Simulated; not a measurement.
**Band gap of ZrSe2 (1T monolayer) from density functionals to GW**

Which level of theory is worth its cost for the gap of ZrSe2 (1T monolayer)?

Calculated with an electronic-structure code; density functionals, hybrids and G0W0, plane waves, PAW.

Report form: the programs' logs are mostly left out.

In doubt: masses and optical values from hybrid runs of this build are listed as unsure (step 6), which bears on the screening that GW takes from such a start.

## Step 1: Set-up

The cell holds 3 atoms: 1 Zr and 2 Se. Cell: a = 3.718 Å, b = 3.718 Å, c = 29.400 Å, α = 90.0°, β = 90.0°, γ = 120.0°. Vacuum lies along c.

The structure was relaxed with LDA. The runs that relaxed it are not among those shown. The Coulomb interaction is cut off across the vacuum.

## Step 2: LDA on the 6×6×1 mesh

The cheap functional maps the bands first; the places of the edges decide which points the dearer methods must see.

This step: DFT, LDA, plane waves, PAW; PAW set soft_1.

Contents of input.yaml:

```yaml
crystal:
  lattice:
    - [3.7183383315, 0.0, 0.0]
    - [-1.8591691658, 3.220175455, 0.0]
    - [0.0, 0.0, 29.4]
  atoms:
    - { symbol: Zr, position: [0.0, 0.0, 0.5] }
    - { symbol: Se, position: [0.3333333333, 0.6666666667, 0.5531124718] }
    - { symbol: Se, position: [0.6666666667, 0.3333333333, 0.4468875282] }
  periodic: [true, true, false]
kpoints:
  mp_grid: { grid: [6, 6, 1] }
  band_path:
    path:
      - [0, 0, 0]
      - [0.5, 0, 0]
      - [0.3333333333333, 0.3333333333333, 0]
      - [0, 0, 0]
    npoints: 10
hamiltonian:
  xc: lda
  pseudopotentials: { kind: paw, paw: { folder: soft_1 }, xc_functional: pbe }
scf:
  occupations: { method: fermi_dirac, width: 0.02 }
  n_extra_bands: 5
output:
  eigenvalues: true
  forces: true
  stress: true
  write_density: true
  write_potential: true
  elf: true
  volumetric_format: npy
```

On the command line:

```sh
> dft run input.yaml --threads 4 --pin off --max-ram 17510MiB --backend cpu --events-out ev --progress --plain --runs-dir out
```

Run time: 2.8 s. Hardware: 4 threads of Arm Neoverse V2, shared host; peak memory 0.65 GiB; 10 s of CPU time.

This step gave:

| Property | Result |
| --- | --- |
| filled bands | 22 |
| gap | 0.2935 eV |
| valence top at | Γ |
| conduction bottom at | M |
| least direct gap | 1.0000 eV |
| cell height | 29.40 Å |
| thickness between outer atoms | 3.123 Å |
| ionisation potential (top face) | 5.681 eV |
| electron affinity (top face) | 5.387 eV |

The gap is indirect, with the least direct gap 0.71 eV higher.

## Step 3: LDA+SOC on the 6×6×1 mesh

Spin-orbit coupling can split or shift the edges; a non-collinear run measures by how much.

This step: DFT, LDA with spin-orbit coupling, plane waves, PAW; PAW set soft_1.

Contents of input.yaml:

```yaml
crystal:
  lattice:
    - [3.7183383315, 0.0, 0.0]
    - [-1.8591691658, 3.220175455, 0.0]
    - [0.0, 0.0, 29.4]
  atoms:
    - { symbol: Zr, position: [0.0, 0.0, 0.5] }
    - { symbol: Se, position: [0.3333333333, 0.6666666667, 0.5531124718] }
    - { symbol: Se, position: [0.6666666667, 0.3333333333, 0.4468875282] }
  periodic: [true, true, false]
kpoints:
  mp_grid: { grid: [6, 6, 1] }
  band_path:
    path: [[0.0, 0.0, 0.0], [0.5, 0.0, 0.0], [0.3333333333, 0.3333333333, 0.0]]
    npoints: 1
hamiltonian:
  xc: lda
  pseudopotentials: { kind: paw_fr, paw: { folder: soft_1 }, xc_functional: pbe }
scf:
  occupations: { method: fermi_dirac, width: 0.02 }
  n_extra_bands: 10
magnetization:
  noncollinear: true
  spin_orbit: true
output:
  eigenvalues: true
  forces: true
  stress: true
```

It took 10 s on 4 threads; peak memory 1.4 GiB; 40 s of CPU time.

Numbers from this step:

- gap: 0.1321 eV
- valence top at: Γ
- conduction bottom at: M
- least direct gap: 0.8324 eV
- cell height: 29.40 Å
- thickness between outer atoms: 3.123 Å
- ionisation potential (top face): 5.514 eV
- electron affinity (top face): 5.382 eV

The gap stands −0.16 eV against LDA.

## Step 4: HSE06 on the 6×6×1 mesh

HSE06 mixes in a quarter of exact exchange at short range. Exchange couples all pairs of k points, which makes a full band path dear, so levels are read on the mesh and at chosen points.

This step: DFT, HSE06, plane waves, PAW; PAW set soft_1.

input.yaml, the sections that differ from step 3:

```yaml
hamiltonian:
  xc: hse06
  pseudopotentials: { kind: paw, paw: { folder: soft_1 } }
scf:
  occupations: { method: fixed }
  n_extra_bands: 5
output:
  eigenvalues: true
# crystal, kpoints: as in step 3
# magnetization: removed
```

Run time: 60 s. Hardware: 4 threads; peak memory 4.9 GiB; 3.7 min of CPU time.

Numbers from this step:

| Quantity | Value |
| --- | --- |
| gap | 1.024 eV |
| valence top at | Γ |
| conduction bottom at | M |
| least direct gap | 1.831 eV |
| ionisation potential (top face) | 6.009 eV |
| electron affinity (top face) | 4.986 eV |

The gap stands +0.73 eV against LDA.

## Step 5: G0W0@LDA, 6×6×1 mesh, 418 empty bands, screening to 65 eV, PAW set soft_1 files

G0W0 replaces the xc potential by the self-energy, built once from these orbitals. Only a window of levels is corrected, while the sums run over the empty bands that the input names. This step takes PAW set soft_1 files.

This step: G0W0 on LDA, plane waves, PAW; PAW set soft_1.

Contents of input.yaml:

```yaml
crystal:
  lattice:
    - [3.7183383315, 0.0, 0.0]
    - [-1.8591691658, 3.220175455, 0.0]
    - [0.0, 0.0, 29.4]
  atoms:
    - { symbol: Zr, position: [0.0, 0.0, 0.5] }
    - { symbol: Se, position: [0.3333333333, 0.6666666667, 0.5531124718] }
    - { symbol: Se, position: [0.6666666667, 0.3333333333, 0.4468875282] }
  periodic: [true, true, false]
kpoints:
  mp_grid: { grid: [6, 6, 1] }
hamiltonian:
  xc: lda
  pseudopotentials: { kind: paw, paw: { folder: soft_1 }, xc_functional: pbe }
scf:
  occupations: { method: fixed }
  convergence: { dr2_threshold: 1.0e-10 }
gw:
  n_empty_bands: 418
  ecut_chi: 65.0
  qp_bands: [v2, c2]
  qp_kpoints: band_edges
  screening: { model: contour_deformation }
```

The job ended after 2.3 min (4 threads; peak memory 2.6 GiB; 8.9 min of CPU time).

This step gave:

```
bands summed                                 : 440
plane waves in the screening matrix          : 465
G0W0 gap on the mesh                         : 1.016 eV
k of the valence top                         : 0, 0, 0
k of the conduction bottom                   : 0, -0.5, 0
starting gap on the mesh                     : 0.2934 eV
least direct G0W0 gap on the computed points : 1.827 eV
```

The gap on the mesh goes from 0.29 eV to 1.02 eV, a correction of +0.72 eV. Between the two edge states, bare exchange in place of the xc potential would open the gap by 6.14 eV, and correlation takes back 5.42 eV.

## Step 6: G0W0@HSE06, 6×6×1 mesh, 194 empty bands, screening to 39 eV, PAW set soft_1 files

The same correction from a different start measures what one shot leaves open. Bands and cutoff are not those of the step before, so part of the change comes from them.

This step: G0W0 on HSE06, plane waves, PAW; PAW set soft_1.

input.yaml, the sections that differ from step 5:

```yaml
hamiltonian:
  xc: hse06
  pseudopotentials: { kind: paw, paw: { folder: soft_1 } }
scf:
  occupations: { method: fixed }
gw:
  n_empty_bands: 194
  ecut_chi: 39
  qp_bands: [v2, c2]
  qp_kpoints: band_edges
  screening: { model: contour_deformation }
# crystal, kpoints: as in step 5
```

It took 3.6 min on 4 threads; peak memory 8.4 GiB; 13 min of CPU time.

Numbers from this step:

| Item | Value |
| --- | --- |
| bands summed | 216 |
| plane waves in the screening matrix | 167 |
| G0W0 gap on the mesh | 1.461 eV |
| k of the valence top | 0, 0, 0 |
| k of the conduction bottom | 0, -0.5, 0 |
| starting gap on the mesh | 1.024 eV |
| least direct G0W0 gap on the computed points | 2.329 eV |

Against the run with 6×6×1 mesh, 418 empty bands, screening to 65 eV, PAW set soft_1 files on LDA, the gap moves by +0.45 eV, while the start moved by +0.73 eV.

## Step 7: The ladder

Times are wall times on 4 threads of Arm Neoverse V2, shared host, good to a factor of about two. G0W0 rows are gaps on the mesh, lowered by the amount that the mesh misses the start's edges, a rough step that assumes the same correction there, and left as they are where G0W0 moved an edge. Each GW time includes its own self-consistent start, and the row with a band path holds that path's cost.

```csv
level,mesh,"empty bands, cutoff",gap (eV),least direct gap (eV),time
LDA,6×6×1,-,0.29,1.00,2.8 s
LDA+SOC,6×6×1,-,0.13,0.83,10 s
HSE06,6×6×1,-,1.02,1.83,60 s
G0W0@LDA,6×6×1,"418, 65 eV",1.02,-,2.3 min
G0W0@HSE06,6×6×1,"194, 39 eV",1.46,-,3.6 min
```

## Step 8: What came out

```
LDA              : 0.29 eV
LDA+SOC          : 0.13 eV
HSE06            : 1.02 eV
G0W0@LDA         : 1.02 eV (440 bands)
G0W0@HSE06       : 1.46 eV (216 bands)
how G0W0 is read : gap on the mesh, lowered by the amount that the mesh misses the start's edges, a rough step that assumes the same correction there
known limits     : not at the basis limit; coarse mesh for a sheet; no spin-orbit coupling
```

The lowest rung within 0.25 eV of G0W0@LDA is HSE06 (1.02 eV), though that yardstick moves with the start of G0W0. Of the functionals, HSE06 lies nearest G0W0@LDA (+0.01 eV), at 0.44 times its time. The G0W0 values span 0.45 eV over their starting points, which themselves span 0.73 eV; the highest and lowest are at different counts of bands, so the spread is not like for like. Spin-orbit coupling changes the LDA gap by −0.16 eV; only rows marked SOC hold it. The G0W0 rows differ in bands and cutoff, so their differences hold a basis part of either sign. Bands and cutoff are finite, so the gap is not at the basis limit. The miss can reach some tenths of an eV and take either sign; the mesh is an error of its own. Mesh or cutoff lie under what a gap needs, so these runs test behaviour and cost; their gaps are not to be quoted. The mesh in the plane is coarse for a sheet; gap and any exciton binding can still move on denser ones.

[Paths, hosts, dates, memory and timing lines, banners, echoed tables and standing remarks are left out of the program output.]

[Logs are printed without paths, hosts, clocks, repeated set-up lines and the standing remarks that a program may print on its own settings, such as how far it seeks lower states.]

[Runs of the session that timed out or met a known fault of the program may be left out.]

[Cells called generated may have been cut or substituted from an entry of the Crystallography Open Database or the Materials Project.]

[Hosts, paths, dates, database ids (printed as entryN), source tags and the programs' standing remarks are cut or masked in the printed files.]
